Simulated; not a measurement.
# ScCl3 bilayer (AB) in a perpendicular field, part 2 of 3

Wanted: the out-of-plane response of the ScCl3 bilayer (AB). A positive field points along +c.

Plane-wave DFT, r2SCAN-D4, built-in PAW.

So far. Step 2 (Relaxation): The lattice constant a goes from 6.703 to 6.378 Å.

## 3. Atoms held, field 0

A sawtooth potential applies the field, turning back in the middle of the vacuum. With the dipole correction the typed value is the field outside the slab. The induced dipole is small, so the SCF threshold is tight.

The cell differs from the one that the last finished run ended in (c 49.413 → 26.775 Å).

Contents of input.yaml:

```yaml
crystal:
  lattice:
    - [6.3780727645, 0.0, 0.0]
    - [-3.1890363823, 5.5235730412, 0.0]
    - [0.0, 0.0, 26.7751483147]
  atoms:
    - { symbol: Cl, position: [0.6401788325, -0.0001131678, 0.3361325918] }
    - { symbol: Cl, position: [0.0001131678, 0.6402920003, 0.3361325918] }
    - { symbol: Cl, position: [0.3597079997, 0.3598211675, 0.3361325918] }
    - { symbol: Sc, position: [0.3333333333, 0.6666666667, 0.3890895221] }
    - { symbol: Sc, position: [0.6666666667, 0.3333333333, 0.3890405958] }
    - { symbol: Cl, position: [0.3586094679, 0.0002391357, 0.4418182859] }
    - { symbol: Cl, position: [-0.0002391357, 0.3583703322, 0.4418182859] }
    - { symbol: Cl, position: [0.6416296678, 0.6413905321, 0.4418182859] }
    - { symbol: Cl, position: [0.3080571988, 0.3330941976, 0.5581817141] }
    - { symbol: Cl, position: [0.6669058024, 0.9749630011, 0.5581817141] }
    - { symbol: Cl, position: [0.0250369989, 0.6919428012, 0.5581817141] }
    - { symbol: Sc, position: [0.0, 0.0, 0.6109594042] }
    - { symbol: Sc, position: [0.3333333333, 0.6666666667, 0.6109104779] }
    - { symbol: Cl, position: [0.0264878342, 0.3334465012, 0.6638674082] }
    - { symbol: Cl, position: [0.6665534988, 0.693041333, 0.6638674082] }
    - { symbol: Cl, position: [0.306958667, 0.9735121658, 0.6638674082] }
kpoints:
  mp_grid: { grid: [12, 12, 1] }
  band_path:
    path: [[0, 0, 0], [0.5, 0, 0], [0.33333333, 0.33333333, 0], [0, 0, 0]]
    npoints: 16
hamiltonian:
  xc: r2scan
  dispersion: d4
scf:
  occupations: { method: fermi_dirac, width: 0.05 }
  convergence: { dr2_threshold: 1.0e-10 }
efield:
  axis: 3
  dipole_correction: true
  ramp_position: 0.97
  ramp_width: 0.06
  amplitude: 0
output:
  dos: { projected: true, e_range: [-6, 5] }
  bader: true
  write_potential: true
  write_density: true
  volumetric_format: npy
  elf: true
```

Launch:

```
$ dft run input.yaml --threads 4 --pin off --max-ram 12288MiB --backend cpu --events-out ev --progress --plain --runs-dir out
```

Numbers of over 12 decimals in the logs are rounded to 6 here.

Output:

```text
[...]
Crystal: 16 atoms, lattice volume = 943.282 Å³
Basis set: ecut = 500 eV, 24019 PW (Γ), exchange–correlation on 192×192×800 points (64 copies of the dense FFT grid, shifted against one another)
Bands: 80, of which v1, the nominal top of the filled ones, is band 64 counted from 1 (63 counted from 0)
Symmetry: 3 space group operations
k-points: 26 of 144 (time reversal used)
[...]
SCF iter   1: F=—  HF=-21604.627438 eV  |F-HF|=—  |Δ(HF+E_count)|=         —  Δρ=4.93e-3  dr2=3.26e-1  dr2_τ=9.33e-2  ethr=1.77e-3  p=-0.000 e·Å  D=-9.24e-14 V/Å  ΔV_dip=0.00 eV  dr2_dipole=5.13e-9  V_vac-E_F(+/−)=6.27/6.27 eV  ⟨swp⟩=5.3  Hψ=7839  notcnv=0
efield: sawtooth ramp at fractional position 0.9700 (set: `efield.ramp_position`, or a place that a band, a saddle search or an elastic batch's reference lends), width 0.0600; the density the first Hamiltonian is built on has a dipole p = -0.000 e·Å; the dipole correction subtracts the counter field D = -9.24e-14 V/Å, which shifts the + side's vacuum level by +0.00 eV against the − side's; the planar-averaged density in the ramp window peaks in size at 7.4e-7 e/Å³
[...]
SCF iter   2: F=—  HF=-21604.716457 eV  |F-HF|=—  |Δ(HF+E_count)|=   8.90e-2  Δρ=1.93e-3  dr2=2.17e-2  dr2_τ=5.71e-3  ethr=2.55e-4  p=-0.000 e·Å  D=-9.44e-6 V/Å  ΔV_dip=0.00 eV  dr2_dipole=2.13e-9  V_vac-E_F(+/−)=6.42/6.42 eV  ⟨swp⟩=3.0  Hψ=4268  notcnv=0  defer=258
[...]
SCF iter  11: F=-21604.714968 eV  HF=-21604.714968 eV  |F-HF|=4.26e-10  |Δ(HF+E_count)|=  2.62e-10  Δρ=3.45e-8  dr2=1.57e-11  dr2_τ=1.09e-12  ethr=1.00e-12  p=-0.000 e·Å  D=-5.07e-10 V/Å  ΔV_dip=0.00 eV  dr2_dipole=4.75e-18  V_vac-E_F(+/−)=6.39/6.39 eV  ⟨swp⟩=1.9  Hψ=4627  notcnv=0
SCF 1 converged in 11 iterations: F = -21604.714968 eV  dr2 = 1.57e-11
[...]
NSCF: frozen V_eff on 49 k-points
efield: sawtooth ramp at fractional position 0.9700 (kept from the solve that this one continues, or follows in the run), width 0.0600; the density the first Hamiltonian is built on has a dipole p = -0.000 e·Å; the dipole correction subtracts the counter field D = -5.07e-10 V/Å, which shifts the + side's vacuum level by +0.00 eV against the − side's; the planar-averaged density in the ramp window peaks in size at 3.0e-7 e/Å³
[...]
SCF converged after 11 iterations
Free energy (F): -21604.714968 eV
[...]
Internal energy: -21604.714968 eV  (E = F + TS)
E sigma→0 (E₀):  -21604.714968 eV
Fermi energy:    -2.047587 eV
Dipole field:    D = 0.000000 V/Å  (p = 0.000000 e·Å, saw-weighted, corrected)
Work function:   Φ+ = 6.3873 eV   Φ− = 6.3873 eV
Levels:          The Fermi level and band energies are counted from a zero that moves with the ramp; work functions are not
[...]
--- Band table (eV; the first three rows and the last of 26) ---
  k-point 0: bands = [... 60 lower, -4.2525, -4.2525, -4.2188, -4.2188, 0.4398, 0.4398, 0.4502, 0.4502, ... 12 higher]
  k-point 1: bands = [... 60 lower, -4.2784, -4.2679, -4.2549, -4.2271, 0.3913, 0.3963, 0.4380, 0.4438, ... 12 higher]
  k-point 2: bands = [... 60 lower, -4.3633, -4.3001, -4.2632, -4.2195, 0.3261, 0.3316, 0.3713, 0.4187, ... 12 higher]
  k-point 25: bands = [... 60 lower, -4.3915, -4.3462, -4.3462, -4.3167, 0.1148, 0.1322, 0.1322, 0.1502, ... 12 higher]
--- Bader charges: 16 sites ---
  site symbol  charge [e]  shift [e]
     0     Cl     -0.6722     0.0002
     1     Cl     -0.6722     0.0002
     2     Cl     -0.6722     0.0002
     3     Sc      2.0163     0.0005
     4     Sc      2.0161     0.0005
     5     Cl     -0.6720     0.0002
     6     Cl     -0.6720     0.0002
     7     Cl     -0.6720     0.0002
     8     Cl     -0.6720     0.0002
     9     Cl     -0.6720     0.0002
    10     Cl     -0.6720     0.0002
    11     Sc      2.0161     0.0005
    12     Sc      2.0163     0.0005
    13     Cl     -0.6722     0.0002
    14     Cl     -0.6722     0.0002
    15     Cl     -0.6722     0.0002
  estimated error of the sums over rays = 4.3e-4 e
```

Wall time 4.4 min (4 threads of Arm Neoverse V1, shared host); peak memory 5.9 GiB.

Reading the cycles: dr2 is the Hartree energy of the density residual (eV), the measure of convergence; HF is the Harris–Foulkes estimate of the energy, which meets the free energy F at convergence.

This step gave:

* gap on the k-mesh: 4.324 eV
* dipole along the normal: 4.40e-9 e·Å
* gap along the path: 4.324 eV
* smallest direct gap along the path: 4.331 eV
* ionisation energy, upper face: 8.552 eV
* electron affinity, upper face: 4.229 eV
* gap, the smaller of path and mesh: 4.324 eV

Running mean over a fixed 2.5 Å (it still follows the layers) of the planar mean; the ramp of the sawtooth is left out. Electron's electrostatic potential energy less the Fermi level against z:

z (Å), electron's electrostatic potential energy less the Fermi level (eV) and a bar from the least value:
```
        4       6.39 ##############################
        5       6.39 ##############################
        6       6.38 ##############################
        7       6.01 #############################
        8       2.51 ##################
        9      -1.14 #######
       10      -3.47 
       11      -3.47 
       12      -0.50 #########
       13       2.80 ###################
       14       2.07 #################
       15      -1.40 ######
       16      -3.47 
       17      -3.44 
       18      -0.26 ##########
       19       3.50 #####################
       20       6.22 #############################
       21       6.38 ##############################
       22       6.39 ##############################
       23       6.39 ##############################
```

The density of states has structure finer than the step of the table below, so its rows give means over 0.25 eV, whole bins alone (the curve runs from -6 to 3.76 eV). Peaks (eV: height): -4.180: 78.7, -3.930: 90.7, -2.420: 66.5, -2.330: 62.3, 2.520: 74.4, 2.680: 73.8, 2.960: 71.5.

The density of states by energy, zero at the Fermi level of the run, which the smearing sets inside the gap; means over each step:

| energy (eV) | density of states (states/eV a cell) |
| --- | --- |
| -5.25 | 0 |
| -5.00 | 8.16 |
| -4.75 | 11.0 |
| -4.50 | 21.0 |
| -4.25 | 36.7 |
| -4.00 | 29.9 |
| -3.75 | 27.3 |
| -3.50 | 10.4 |
| -3.25 | 21.1 |
| -3.00 | 23.2 |
| -2.75 | 29.7 |
| -2.50 | 33.5 |
| -2.25 | 36.7 |
| -2.00 | 0 |
| -1.75 | 0 |
| -1.50 | 0 |
| -1.25 | 0 |
| -1.00 | 0 |
| -0.75 | 0 |
| -0.50 | 0 |
| -0.25 | 0 |
| 0.00 | 0 |
| 0.25 | 0 |
| 0.50 | 0 |
| 0.75 | 0 |
| 1.00 | 0 |
| 1.25 | 0 |
| 1.50 | 0 |
| 1.75 | 0 |
| 2.00 | 0 |
| 2.25 | 25.1 |
| 2.50 | 20.9 |
| 2.75 | 27.9 |
| 3.00 | 23.6 |
| 3.25 | 0 |

Projected DOS per atom over height of the atomic layer and energy from the Fermi level. Layers: Cl3 Sc2 Cl3 Cl3 Sc2 Cl3 from below.

Values in states/eV, 22 rows by 6 columns, each cell a mean:
```
0.0 0.0 0.0 0.0 0.0 0.0
0.1 1.9 0.1 0.1 1.9 0.1
0.2 6.0 0.2 0.2 6.0 0.2
0.1 4.0 0.1 0.1 4.0 0.1
0.0 0.0 0.0 0.0 0.0 0.0
0.0 0.0 0.0 0.0 0.0 0.0
0.0 0.0 0.0 0.0 0.0 0.0
0.0 0.0 0.0 0.0 0.0 0.0
0.0 0.0 0.0 0.0 0.0 0.0
0.0 0.0 0.0 0.0 0.0 0.0
0.0 0.0 0.0 0.0 0.0 0.0
0.0 0.0 0.0 0.0 0.0 0.0
0.0 0.0 0.0 0.0 0.0 0.0
2.0 0.1 2.1 2.1 0.1 2.0
2.5 0.3 2.4 2.4 0.3 2.5
1.8 0.4 1.7 1.7 0.4 1.8
1.0 0.5 1.0 1.0 0.5 1.0
2.7 1.1 2.2 2.2 1.1 2.7
1.5 0.7 2.0 2.0 0.7 1.5
0.7 0.4 0.8 0.8 0.4 0.7
0.0 0.0 0.0 0.0 0.0 0.0
0.0 0.0 0.0 0.0 0.0 0.0
```
Columns: height of the atomic layer (Å) from 9 to 17.8 (not evenly spaced); rows upwards: energy from the Fermi level (eV) from -5.96 to 3.76.

The electronic bands at the labelled points (eV, zero at the Fermi level of the run, which the smearing sets inside the gap):

```csv
point,band 61,band 62,band 63,band 64,band 65,band 66,band 67,band 68
Γ,-2.20,-2.20,-2.17,-2.17,2.49,2.49,2.50,2.50
halfway,-2.32,-2.26,-2.23,-2.17,2.31,2.32,2.33,2.38
M,-2.29,-2.27,-2.17,-2.17,2.16,2.17,2.24,2.25
halfway,-2.30,-2.27,-2.25,-2.24,2.17,2.18,2.21,2.22
K,-2.34,-2.30,-2.30,-2.27,2.16,2.18,2.18,2.20
halfway,-2.34,-2.33,-2.26,-2.17,2.29,2.30,2.31,2.33
Γ,-2.20,-2.20,-2.17,-2.17,2.49,2.49,2.50,2.50
```

ELF in the ca plane at fractional y = 0.667, with atoms of Cl and Sc within 0.2 Å of it. It is the smooth field of the valence electrons, not physical close to the nuclei.

Ten even steps from '0' (0.00) to '9' (0.89), each cell a mean:
```
79988997200000004899899840000000000000000000
68999984002221001699999610122210000000000000
35788741147876400268886202678763100000000000
01233210379999730013331026999987410000000000
00000001699889961000000048988998620000000000
00000002798569971000000158965899631000000000
00000001699779961000000048987998631000000000
00000000279999840000000015999997420000000000
00000002225887510000000122478874200000000000
00000157761233100000003777313321000000000000
00000274473000000000017637600000000000000000
00000284473000000000017636600000000000000000
01232167761000000023314777300000000000000000
35787523310000000367863332000000000000000000
68999962000000001699998410000000000000000000
79987996100000003899789730000000000000000000
89964897200000005998479840000000000000000000
```
Columns run along c (16.0 Å, from fractional 0.29 to 0.88 of the cell), rows up along a (6.4 Å). Atoms in or near the plane, at fractional coordinates: Cl at (0.34, 0.00), Sc at (0.39, 0.33), Cl at (0.44, 0.64), Cl at (0.56, 0.03), Sc at (0.61, 0.33), Cl at (0.66, 0.67).

Electrostatic potential energy in the ca plane at fractional y = 0.667, with atoms of Cl and Sc within 0.2 Å of it. With pseudopotentials it is smooth inside the atoms' cores, unlike the true potential.

Ten even steps from '0' (-51 eV) to '9' (4 eV), each cell a mean:
```
99999999999999999972015899999999998300389999
99999999999999999986568999999999999755799999
99999999999999999999999999999999999999999999
99999999999999999999999999865789999999999997
99999999999999999999999999620269999999999973
99999999999999999999999998400059999999999961
99999999999999999999999998510169999999999972
99999999999999999999999888754689999999988886
99999999999999999999988767788999999999876678
99999999999999999999986313689999999998742257
99999999999999999999974000378999999998510026
99999999999999999999874000378999999998510026
99999999999999999999986212589999999998741147
99999999999999999999887666789999999988876678
99999999999999999987567888899999999755788889
99999999999999999972015899999999998400389999
99999999999999999950004899999999997200179999
```
Columns run along c (16.0 Å, from fractional 0.06 to 0.66 of the cell; values clipped at the 3rd and 97th percentile), rows up along a (6.4 Å). Atoms in or near the plane, at fractional coordinates: Cl at (0.34, 0.00), Sc at (0.39, 0.33), Cl at (0.44, 0.64), Cl at (0.56, 0.03), Sc at (0.61, 0.33).

Valence density in the ca plane at fractional y = 0.667, with atoms of Cl and Sc within 0.2 Å of it. It is the smooth field of the valence electrons, not physical close to the nuclei.

Values in e/Å³, 9 rows by 16 columns, each cell a mean:
```
0.0 0.0 0.0 0.0 0.0 0.0 0.4 1.3 0.5 0.0 0.0 0.0 0.5 1.4 0.4 0.0
0.0 0.0 0.0 0.0 0.0 0.0 0.1 0.2 0.1 0.2 0.4 0.1 0.1 0.2 0.1 0.2
0.0 0.0 0.0 0.0 0.0 0.0 0.0 0.0 0.1 0.8 1.4 0.3 0.0 0.0 0.1 0.9
0.0 0.0 0.0 0.0 0.0 0.0 0.0 0.0 0.1 0.8 1.4 0.3 0.0 0.0 0.1 0.9
0.0 0.0 0.0 0.0 0.0 0.0 0.0 0.1 0.4 0.6 0.5 0.1 0.0 0.1 0.5 0.5
0.0 0.0 0.0 0.0 0.0 0.0 0.0 0.1 3.7 2.8 0.1 0.0 0.0 0.1 4.0 2.5
0.0 0.0 0.0 0.0 0.0 0.0 0.0 0.1 2.7 2.0 0.1 0.0 0.0 0.1 3.0 1.8
0.0 0.0 0.0 0.0 0.0 0.0 0.2 0.8 0.4 0.1 0.1 0.0 0.2 0.8 0.4 0.1
0.0 0.0 0.0 0.0 0.0 0.0 0.6 1.3 0.7 0.0 0.0 0.0 0.7 1.3 0.6 0.0
```
Columns run along c (16.0 Å, from fractional 0.06 to 0.66 of the cell), rows up along a (6.4 Å). Atoms in or near the plane, at fractional coordinates: Cl at (0.34, 0.00), Sc at (0.39, 0.33), Cl at (0.44, 0.64), Cl at (0.56, 0.03), Sc at (0.61, 0.33).

The gap is 4.32 eV, with the valence edge 8.55 eV and the conduction edge 4.23 eV under the upper vacuum level.

## 4. Atoms held, field 0.1 V/Å

input.yaml: that of step 3 with these lines changed.

```diff
@@ -36,8 +36,6 @@
   dipole_correction: true
-  ramp_position: 0.97
-  ramp_width: 0.06
-  amplitude: 0
+  ramp_position: 0.9522
+  ramp_width: 0.0956
+  amplitude: 0.1
 output:
-  dos: { projected: true, e_range: [-6, 5] }
-  bader: true
   write_potential: true
@@ -45,2 +43 @@
   volumetric_format: npy
-  elf: true
```

Output:

```text
[...]
Crystal: 16 atoms, lattice volume = 943.282 Å³
Basis set: ecut = 500 eV, 24019 PW (Γ), exchange–correlation on 192×192×800 points (64 copies of the dense FFT grid, shifted against one another)
Bands: 80, of which v1, the nominal top of the filled ones, is band 64 counted from 1 (63 counted from 0)
Symmetry: 3 space group operations
k-points: 26 of 144 (time reversal used)
[...]
k-point 0: bands = [... 60 lower, -4.2724, -4.2724, -4.1297, -4.1297, 0.3411, 0.3411, 0.3804, 0.4074, ... 12 higher]
  k-point 1: bands = [... 60 lower, -4.2862, -4.2472, -4.1769, -4.1417, 0.2900, 0.3449, 0.3542, 0.4680, ... 12 higher]
  k-point 2: bands = [... 60 lower, -4.3623, -4.2963, -4.1924, -4.1621, 0.2251, 0.2880, 0.3554, 0.4334, ... 12 higher]
  k-point 25: bands = [... 60 lower, -4.4510, -4.3707, -4.2491, -4.2449, 0.0269, 0.0284, 0.2336, 0.2378, ... 12 higher]
[key lines of the parts left out:]
SCF converged after 11 iterations
Free energy (F): -21604.722516 eV
Fermi energy:    -2.051969 eV
Dipole field:    D = 0.028961 V/Å  (p = 0.150973 e·Å, saw-weighted, corrected)
```

Wall time 3.7 min (4 threads); peak memory 5.2 GiB; 15 min of CPU time.

The dipole is 0.151 e·Å, and the gap 4.133 eV.

## 5. Atoms held, field -0.1 V/Å

input.yaml: that of step 4 with these lines changed.

```diff
@@ -38,3 +38,3 @@
   ramp_width: 0.0956
-  amplitude: 0.1
+  amplitude: -0.1
 output:
```

Output:

```text
[...]
Crystal: 16 atoms, lattice volume = 943.282 Å³
Basis set: ecut = 500 eV, 24019 PW (Γ), exchange–correlation on 192×192×800 points (64 copies of the dense FFT grid, shifted against one another)
Bands: 80, of which v1, the nominal top of the filled ones, is band 64 counted from 1 (63 counted from 0)
Symmetry: 3 space group operations
k-points: 26 of 144 (time reversal used)
[...]
k-point 0: bands = [... 60 lower, -4.2724, -4.2724, -4.1297, -4.1297, 0.3411, 0.3411, 0.3804, 0.4074, ... 12 higher]
  k-point 1: bands = [... 60 lower, -4.2862, -4.2472, -4.1769, -4.1417, 0.2900, 0.3449, 0.3542, 0.4680, ... 12 higher]
  k-point 2: bands = [... 60 lower, -4.3623, -4.2963, -4.1924, -4.1621, 0.2251, 0.2880, 0.3554, 0.4334, ... 12 higher]
  k-point 25: bands = [... 60 lower, -4.4510, -4.3707, -4.2491, -4.2449, 0.0269, 0.0284, 0.2336, 0.2378, ... 12 higher]
[key lines of the parts left out:]
SCF converged after 11 iterations
Free energy (F): -21604.722516 eV
Fermi energy:    -2.051969 eV
Dipole field:    D = -0.028961 V/Å  (p = -0.150973 e·Å, saw-weighted, corrected)
```

It took 3.7 min on 4 threads; peak memory 5.2 GiB.

The dipole is -0.151 e·Å, and the gap 4.133 eV.

## 6. Single point, field 0.5 V/Å

input.yaml: that of step 5 with these lines changed.

```diff
@@ -36,5 +36,5 @@
   dipole_correction: true
-  ramp_position: 0.9522
-  ramp_width: 0.0956
-  amplitude: -0.1
+  ramp_position: 0.8912
+  ramp_width: 0.2176
+  amplitude: 0.5
 output:
```

Output:

```text
[...]
Crystal: 16 atoms, lattice volume = 943.282 Å³
Basis set: ecut = 500 eV, 24019 PW (Γ), exchange–correlation on 192×192×800 points (64 copies of the dense FFT grid, shifted against one another)
Bands: 80, of which v1, the nominal top of the filled ones, is band 64 counted from 1 (63 counted from 0)
Symmetry: 3 space group operations
k-points: 26 of 144 (time reversal used)
[...]
k-point 0: bands = [... 60 lower, -3.9034, -3.9034, -3.6764, -3.6764, -0.0768, -0.0768, -0.0380, -0.0110, ... 12 higher]
  k-point 1: bands = [... 60 lower, -3.9163, -3.9019, -3.7194, -3.6882, -0.1282, -0.0738, -0.0628, 0.0508, ... 12 higher]
  k-point 2: bands = [... 60 lower, -3.9951, -3.9268, -3.7741, -3.7143, -0.1932, -0.1294, -0.0619, 0.1420, ... 12 higher]
  k-point 25: bands = [... 60 lower, -4.1427, -3.9731, -3.8005, -3.7995, -0.3907, -0.3902, -0.0977, 0.1119, ... 12 higher]
[key lines of the parts left out:]
SCF converged after 12 iterations
Free energy (F): -21604.903750 eV
Fermi energy:    -2.042746 eV
Dipole field:    D = 0.144912 V/Å  (p = 0.755410 e·Å, saw-weighted, corrected)
```

It took 4 min on 4 threads; peak memory 5.2 GiB.

The dipole is 0.755 e·Å, and the gap 3.272 eV.

## 7. Atoms held, field -0.3 V/Å

input.yaml: that of step 6 with these lines changed.

```diff
@@ -36,6 +36,8 @@
   dipole_correction: true
-  ramp_position: 0.8912
-  ramp_width: 0.2176
-  amplitude: 0.5
+  ramp_position: 0.9495
+  ramp_width: 0.101
+  amplitude: -0.3
 output:
+  dos: { projected: true, e_range: [-6, 5] }
+  bader: true
   write_potential: true
@@ -43 +45,2 @@
   volumetric_format: npy
+  elf: true
```

Output:

```text
[...]
Crystal: 16 atoms, lattice volume = 943.282 Å³
Basis set: ecut = 500 eV, 24019 PW (Γ), exchange–correlation on 192×192×800 points (64 copies of the dense FFT grid, shifted against one another)
Bands: 80, of which v1, the nominal top of the filled ones, is band 64 counted from 1 (63 counted from 0)
Symmetry: 3 space group operations
k-points: 26 of 144 (time reversal used)
[...]
1     Cl     -0.6620     0.0002
     2     Cl     -0.6620     0.0002
     3     Sc      2.0162     0.0005
     4     Sc      2.0160     0.0005
     5     Cl     -0.6799     0.0002
     6     Cl     -0.6799     0.0002
     7     Cl     -0.6799     0.0002
[...]
12     Sc      2.0160     0.0005
    13     Cl     -0.6822     0.0002
    14     Cl     -0.6822     0.0002
    15     Cl     -0.6821     0.0002
  estimated error of the sums over rays = 4.1e-4 e
[key lines of the parts left out:]
SCF converged after 12 iterations
Free energy (F): -21604.782913 eV
Fermi energy:    -2.050634 eV
Dipole field:    D = -0.086905 V/Å  (p = -0.453029 e·Å, saw-weighted, corrected)
```

It took 4.6 min on 4 threads; peak memory 5.9 GiB; 18 min of CPU time.

The dipole is -0.453 e·Å, and the gap 3.707 eV.

(Continued in part 3 of 3.)

[Logs are printed without paths, hosts, clocks, repeated set-up lines and the standing remarks that a program may print on its own settings, such as how far it seeks lower states.]

[Hosts, paths, dates, database ids (printed as entryN), source tags and the programs' standing remarks are cut or masked in the printed files.]

[Maps of the electrostatic potential energy from the program leave out the sawtooth potential of an applied field or a dipole correction, so their vacuum need not be flat; planar profiles and work functions include it.]
